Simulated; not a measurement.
## What other settings do to the phonons of Sn2SeO (built on the sites of a database entry of SnSe)

Wanted: the effect of changed and faulty phonon settings on Sn2SeO (built on the sites of a database entry of SnSe).

Main program and level: unnamed code; DFT LDA, scalar-relativistic, plane waves, PAW.

The structure was built from a prototype and need not be the compound's stable phase.

## Step 1: The starting structure

It takes space group Amm2 (No. 38, orthorhombic). Conventional cell: a = 3.897 Å, b = 3.970 Å, c = 10.707 Å, α = 90.00°, β = 90.00°, γ = 90.00°. Sn has 3 Se at 2.74 to 3.28 Å and 4 O at 2.83 Å nearest. Sn has 1 O at 2.04 Å and 4 Se at 2.79 Å nearest. Nearest to Se lie 7 Sn at 2.74 to 3.28 Å. O has 1 Sn at 2.04 Å nearest. Farther neighbours and most contacts between anions are not listed.

As a file:

```cif
data_structure
_symmetry_space_group_name_H-M 'Amm2'
_symmetry_Int_Tables_number 38
_cell_length_a 3.8966
_cell_length_b 3.9697
_cell_length_c 10.7070
_cell_angle_alpha 90.000
_cell_angle_beta 90.000
_cell_angle_gamma 90.000
_cell_volume 165.62
loop_
_atom_site_label
_atom_site_type_symbol
_atom_site_symmetry_multiplicity
_atom_site_Wyckoff_symbol
_atom_site_fract_x
_atom_site_fract_y
_atom_site_fract_z
_atom_site_occupancy
Sn1 Sn 2 b 0.50000 0.00000 0.11408 1
Sn2 Sn 2 a 0.00000 0.50000 0.35323 1
Se1 Se 2 b 0.50000 0.00000 0.37003 1
O1 O 2 a 0.00000 0.50000 0.16267 1
```

## Step 2: Modes at Γ

The cell comes from relaxations at this level that are not shown. The zone centre is the only wavevector solved here; it holds the modes that light can see, as far as symmetry allows. No field response is asked, since the mesh shows no gap.

input.yaml reads:

```yaml
crystal:
  lattice:
    - [1.9848302533, -5.3535176757, 0.0]
    - [1.9848302533, 5.3535176757, 0.0]
    - [0.0, 0.0, 3.8965696267]
  atoms:
    - { symbol: Sn, position: [0.8859245316, 0.1140754684, 0.25] }
    - { symbol: Sn, position: [0.1467730621, 0.8532269379, 0.75] }
    - { symbol: Se, position: [0.6299681495, 0.3700318505, 0.25] }
    - { symbol: O, position: [0.3373342566, 0.6626657434, 0.75] }
kpoints:
  mp_grid: { grid: [12, 12, 12] }
hamiltonian:
  xc: lda
scf:
  occupations: { method: methfessel_paxton, width: 0.2 }
output:
  eigenvalues: true
phonons:
  method: dfpt
```

The run is started by

```console
> dft run input.yaml --threads 8 --pin off --max-ram 14336MiB --backend cpu --events-out ev --progress --plain --runs-dir out
```

Numbers of over 12 decimals in the logs are rounded to 6 here.

Log:

```text
zone centre: on kpoints.mp_grid the ground state, and the responses unless they are solved on pairs of k-points, stand on 301 of the mesh's 1728 k-points, reduced under 4 symmetry operations, with k and −k counted as one. Each operation leaves every solved displacement unchanged or reverses it
Engine: dft, aarch64-unknown-linux-gnu
Pseudopotentials: kind: paw
Pseudopotential: Sn, paw, valence charge 14, recommended cutoff 420 eV (normal), Sn.paw
Pseudopotential: Se, paw, valence charge 16, recommended cutoff 420 eV (normal), Se.paw
Pseudopotential: O, paw, valence charge 6, recommended cutoff 420 eV (normal), O.paw
Functional definition: SPW92
  exchange = slater_x
  correlation = pw_c
Crystal: 4 atoms, lattice volume = 82.809 Å³
Basis set: ecut = 420 eV, 1635 PW (Γ), exchange–correlation on 80×80×60 points (8 copies of the dense FFT grid, shifted against one another)
Bands: 30, of which v1, the nominal top of the filled ones, is band 25 counted from 1 (24 counted from 0)
Symmetry: 4 space group operations
k-points: 301 of 1728 (time reversal used)
Non-local potential: Sn, projectors of the file, l = 0: 2, l = 1: 2, l = 2: 2, l = 3: 2
Non-local potential: Se, projectors of the file, l = 0: 2, l = 1: 2, l = 2: 3, l = 3: 1
Non-local potential: O, projectors of the file, l = 0: 2, l = 1: 2, l = 2: 1
PAW form: soft (Blöchl's): semilocal exchange-correlation on the pseudo side does not see the compensation charge
PAW frozen core: Sn, regenerated for the run's functional, and the local potential with it (the file was generated under x = pbe(κ = 0.804, μ = 0.219515), c = pbe(β = 0.066725))
PAW frozen core: Se, regenerated for the run's functional, and the local potential with it (the file was generated under x = pbe(κ = 0.804, μ = 0.219515), c = pbe(β = 0.066725))
PAW frozen core: O, regenerated for the run's functional, and the local potential with it (the file was generated under x = pbe(κ = 0.804, μ = 0.219515), c = pbe(β = 0.066725))
PAW one-centre angular grid: Sn, 590 points (default); XC on 64 Gauss nodes
PAW one-centre angular grid: Se, 590 points (default); XC on 64 Gauss nodes
PAW one-centre angular grid: O, 110 points (default); XC on 64 Gauss nodes
Initial density: superposition of atomic densities (neutral atoms: chi_scale 0, normalization atom), corrected by the library's trained network
Initial wavefunctions: pseudopotential atomic-orbital guess
Functional: x = slater, c = lda
SCF iter   1: F=—  HF=-17697.152764 eV  |F-HF|=—  |Δ(HF+E_count)|=         —  Δρ=1.52e-2  dr2=2.01e-1  ethr=1.77e-3  ⟨swp⟩=6.3  Hψ=39427  notcnv=0
preconditioner: auto → Kerker (q_TF=auto, 2.508 Å⁻¹)  [metal: Δε(μ)=0.031 eV  Ē_g=16.939 eV  σ=0.200 eV  W_gap=0.13  n_scr=26 (ndim 8)  ℏωp=25.8 eV  f_vac=0.005  D(μ)=0.31/eV (n_scr^D=0)]
SCF iter   2: F=—  HF=-17697.121106 eV  |F-HF|=—  |Δ(HF+E_count)|=   3.17e-2  S|Δr|=    0.00e0  Δρ=6.52e-3  dr2=4.36e-2  ethr=4.02e-4  ⟨swp⟩=1.0  Hψ=11438  notcnv=0
SCF iter   3: F=—  HF=-17697.113181 eV  |F-HF|=—  |Δ(HF+E_count)|=   7.92e-3  S|Δr|=    0.00e0  Δρ=1.14e-3  dr2=1.53e-3  ethr=8.72e-5  ⟨swp⟩=2.0  Hψ=9996  notcnv=0
SCF iter   4: F=—  HF=-17697.112789 eV  |F-HF|=—  |Δ(HF+E_count)|=   3.92e-4  S|Δr|=    0.00e0  Δρ=2.80e-4  dr2=1.00e-4  ethr=3.05e-6  ⟨swp⟩=3.0  Hψ=16571  notcnv=0
SCF iter   5: F=—  HF=-17697.112733 eV  |F-HF|=—  |Δ(HF+E_count)|=   5.65e-5  S|Δr|=    0.00e0  Δρ=1.27e-4  dr2=2.45e-5  ethr=2.00e-7  ⟨swp⟩=2.0  Hψ=16379  notcnv=0
SCF iter   6: F=—  HF=-17697.112726 eV  |F-HF|=—  |Δ(HF+E_count)|=   6.94e-6  S|Δr|=    0.00e0  Δρ=5.11e-5  dr2=4.10e-6  ethr=4.90e-8  ⟨swp⟩=2.1  Hψ=16113  notcnv=0
SCF iter   7: F=—  HF=-17697.112725 eV  |F-HF|=—  |Δ(HF+E_count)|=   5.72e-7  S|Δr|=    0.00e0  Δρ=1.75e-5  dr2=4.57e-7  ethr=8.20e-9  ⟨swp⟩=2.0  Hψ=16412  notcnv=0
SCF iter   8: F=—  HF=-17697.112725 eV  |F-HF|=—  |Δ(HF+E_count)|=   1.06e-7  S|Δr|=    0.00e0  Δρ=5.65e-6  dr2=5.00e-8  ethr=9.13e-10  ⟨swp⟩=2.0  Hψ=16411  notcnv=0
SCF iter   9: F=—  HF=-17697.112725 eV  |F-HF|=—  |Δ(HF+E_count)|=   1.21e-8  S|Δr|=    0.00e0  Δρ=1.77e-6  dr2=6.62e-9  ethr=1.00e-10  ⟨swp⟩=2.0  Hψ=16396  notcnv=0
SCF iter  10: F=—  HF=-17697.112725 eV  |F-HF|=—  |Δ(HF+E_count)|=   1.47e-9  S|Δr|=    0.00e0  Δρ=6.13e-7  dr2=5.58e-10  ethr=1.32e-11  ⟨swp⟩=2.0  Hψ=15923  notcnv=0
SCF iter  11: F=—  HF=-17697.112725 eV  |F-HF|=—  |Δ(HF+E_count)|=  1.82e-10  S|Δr|=    0.00e0  Δρ=2.30e-7  dr2=9.84e-11  ethr=1.12e-12  ⟨swp⟩=2.0  Hψ=14902  notcnv=0
SCF iter  12: F=—  HF=-17697.112725 eV  |F-HF|=—  |Δ(HF+E_count)|=  2.55e-11  S|Δr|=    0.00e0  Δρ=9.15e-8  dr2=1.21e-11  ethr=1.00e-12  ⟨swp⟩=1.0  Hψ=8880  notcnv=0
SCF iter  13: F=-17697.112725 eV  HF=-17697.112725 eV  |F-HF|=0.00e0  |Δ(HF+E_count)|=  7.28e-12  S|Δr|=    0.00e0  Δρ=3.08e-8  dr2=1.24e-12  ethr=1.00e-12  ⟨swp⟩=8.4  Hψ=40997  notcnv=0
SCF 1 converged in 13 iterations: F = -17697.112725 eV  dr2 = 1.24e-12
  greatest PAW one-centre occupation: 1.000 electrons in one spin orbital (limit 2), on the Se atom at site 2 (counted from 0), in its partial waves of l = 2
DFPT response loops at Γ: preconditioner auto → Kerker (q_TF=auto, 2.508 Å⁻¹) (partly filled bands, converged f_vac=0.002); β = 1.00, the filter's whole step (`scf.mixing.beta` (0.50) is not read by the response loops under this deck's `scf.mixing.preconditioner`; to damp them name `kerker` or `kerker_dos`, under which they read `scf.mixing.beta`, and type it under 1.00, their step now; both keys bind the ground state too); Broyden in place of MSR1
SCF converged after 13 iterations
Stability not checked: this state was not tested for a lower state beside it, because cold or Methfessel-Paxton smearing, or corrected tetrahedra, fill the levels in a way that the test cannot read (fill_not_monotonic; see scf.lower_state_search)
Free energy (F): -17697.112725 eV
Harris-Foulkes:  -17697.112725 eV  (|F-HF|=0.00e0)
Internal energy: -17697.115269 eV  (E = F + TS)
E sigma→0 (E₀):  -17697.113361 eV
Entropy (-TS):   0.002544 eV (0.636 meV/atom)
Fermi energy:    10.220135 eV
--- Per-component energies (eV) ---
  E_band       = -536.079688
  E_kinetic    = 666.739439
  E_local      = -4414.705914  (includes V_loc(G=0)·N_el)
  E_nonlocal   = -595.720285
  E_hartree    = 2361.740507
  E_xc         = -936.084711
  E_vxc        = -390.980243  (∫ρ·V_xc dr)
  E_paw        = -9958.405928  (= ΣΔE_a)
  E_vpaw       = -524.895445  (= ΣTr[D̂ρ^β])
  E_aug_tail   = 0.001719  (compensation charges beyond the density's cutoff)
  E_ewald      = -4823.844175
  E_core_change = 3.164080  (= ΣΔE_core)
  E_smearing   = 0.002544  (= −TS)
  E_closure    = 0.000000  (closes the sum)
  Σ components = -17697.112725   (vs F -17697.112725, Δ=0.00e0)
--- Band table (eV; the first three rows and the last of 301) ---
  k-point 0: bands = [... 21 lower, 6.0492, 7.1378, 7.7439, 8.5230, 13.2970, 13.4132, 14.1353, 14.2510, ... 1 higher]
  k-point 1: bands = [... 21 lower, 6.1183, 7.1701, 7.7522, 8.6114, 13.3491, 13.3661, 13.8828, 14.3000, ... 1 higher]
  k-point 2: bands = [... 21 lower, 6.3994, 7.2621, 7.7763, 8.8352, 12.9119, 13.1692, 13.9565, 14.1130, ... 1 higher]
  k-point 300: bands = [... 21 lower, 7.5266, 7.5329, 8.4814, 8.9778, 11.5119, 11.8538, 12.1433, 12.5128, ... 1 higher]
--- Phonons (Γ-DFPT): 12 representative perturbations + reference, on 301 of 1728 k-points (Σ response iterations 38) ---
  k mesh reduced under 4 symmetry operations, with k and −k counted as one. Each operation leaves every solved displacement unchanged or reverses it
  ASR residual: 1.354e-5 → 0.000e0 eV/Å²; symmetrization residual: 3.585e-6 eV/Å²
  ASR residual per site (eV/Å²): 9.76e-6 1.10e-5 5.61e-6 1.35e-5
  Γ frequencies (cm⁻¹): -177.91 -169.21 0.00 0.00 0.00 98.92 99.19 100.14 134.44 149.66 153.20 474.78
  non-analytic LO–TO correction: not included (Born effective charges unavailable; polar crystals: no LO–TO splitting at Γ)
```

The job ended after 4.6 min (8 threads of Arm Neoverse N1, shared host; peak memory 2.8 GiB; 33 min of CPU time).

Reading the cycles: dr2 is the Hartree energy of the density residual (eV), the measure of convergence; HF is the Harris–Foulkes estimate of the energy, which meets the free energy F at convergence.

This step gave:

```
volume per atom                                         : 20.70 Å³
gap on the k-mesh                                       : 0 eV
sum-rule residual before enforcement                    : 1.35e-5 eV/Å²
point group                                             : mm2
highest optical mode at the zone centre (no LO-TO term) : 474.8 cm⁻¹
lowest optical zone-centre mode                         : -177.9 cm⁻¹
```

Patterns of degenerate modes are one choice out of their space. Modes at Γ, with each element's share of the kinetic energy (negative means imaginary):

```
mode  frequency (cm⁻¹)  symmetry  Sn %  Se %  O %
   1            -177.9        B1    30     4   66
   2            -169.2        B2    31     3   66
   3               0.0  acoustic    71    24    5
   4               0.0  acoustic    71    24    5
   5               0.0  acoustic    71    24    5
   6              98.9        B1    55    16   28
   7              99.2        A1    50    46    4
   8             100.1        B2    73     2   25
   9             134.4        A1    68    30    2
  10             149.7        B1    43    56    0
  11             153.2        B2    24    71    4
  12             474.8        A1    10     0   89
```

Displacements in mode 1 (-177.9 cm⁻¹), the largest set to 1:
```
Sn1  0.00  0.00 -0.24
Sn2  0.00  0.00  0.04
Se3  0.00  0.00  0.11
O4   0.00  0.00  1.00
```

Displacements in mode 11 (153.2 cm⁻¹), the largest set to 1:
```
Sn1 -0.13  0.00  0.00
Sn2 -0.46  0.00  0.00
Se3  1.00  0.00  0.00
O4  -0.55  0.00  0.00
```

Before it was imposed, the acoustic sum rule was missed by 1.4e-5 eV/Å². Small misses are needed for a sound result but don't prove that mesh and cutoff are converged. The lowest optical mode is imaginary, 177.9i cm⁻¹, so the energy falls along it.

## Step 3: Test: a path without a q mesh

The change under test: a path without a q mesh. Against the base run the input also has a cap on SCF iterations.

Edit input.yaml of step 2 so:

```diff
@@ -16,2 +16,3 @@
   occupations: { method: methfessel_paxton, width: 0.2 }
+  max_iter: 70
 output:
@@ -20 +21,2 @@
   method: dfpt
+  qpath: { path: [[0, 0, 0], [0.5, 0, 0]], npoints: 10 }
```

Log:

```text
Error: invalid value for `phonons.qpath`: set with method: dfpt but no qmesh — the dispersion is interpolated from the force constants that qmesh's solves give; without qmesh the run has at most the zone centre's force constants, and it interpolates nothing from them; set qmesh ([4, 4, 4], say), the mesh of wave vectors that is solved, alongside qpath
```

Elapsed: 0.03 s, on 8 threads; peak memory 0.034 GiB.

The program refused the input before any cycle.

The program's message: “Error: invalid value for `phonons.qpath`: set with method: dfpt but no qmesh — the dispersion is interpolated from the force constants that qmesh's solves give; without qmesh the run has at most the z …”

The fault put into the input: a path without a q mesh.

[end of part 1 of 2]

[Logs are printed without paths, hosts, clocks, repeated set-up lines and the standing remarks that a program may print on its own settings, such as how far it seeks lower states.]

[Hosts, paths, dates, database ids (printed as entryN), source tags and the programs' standing remarks are cut or masked in the printed files.]
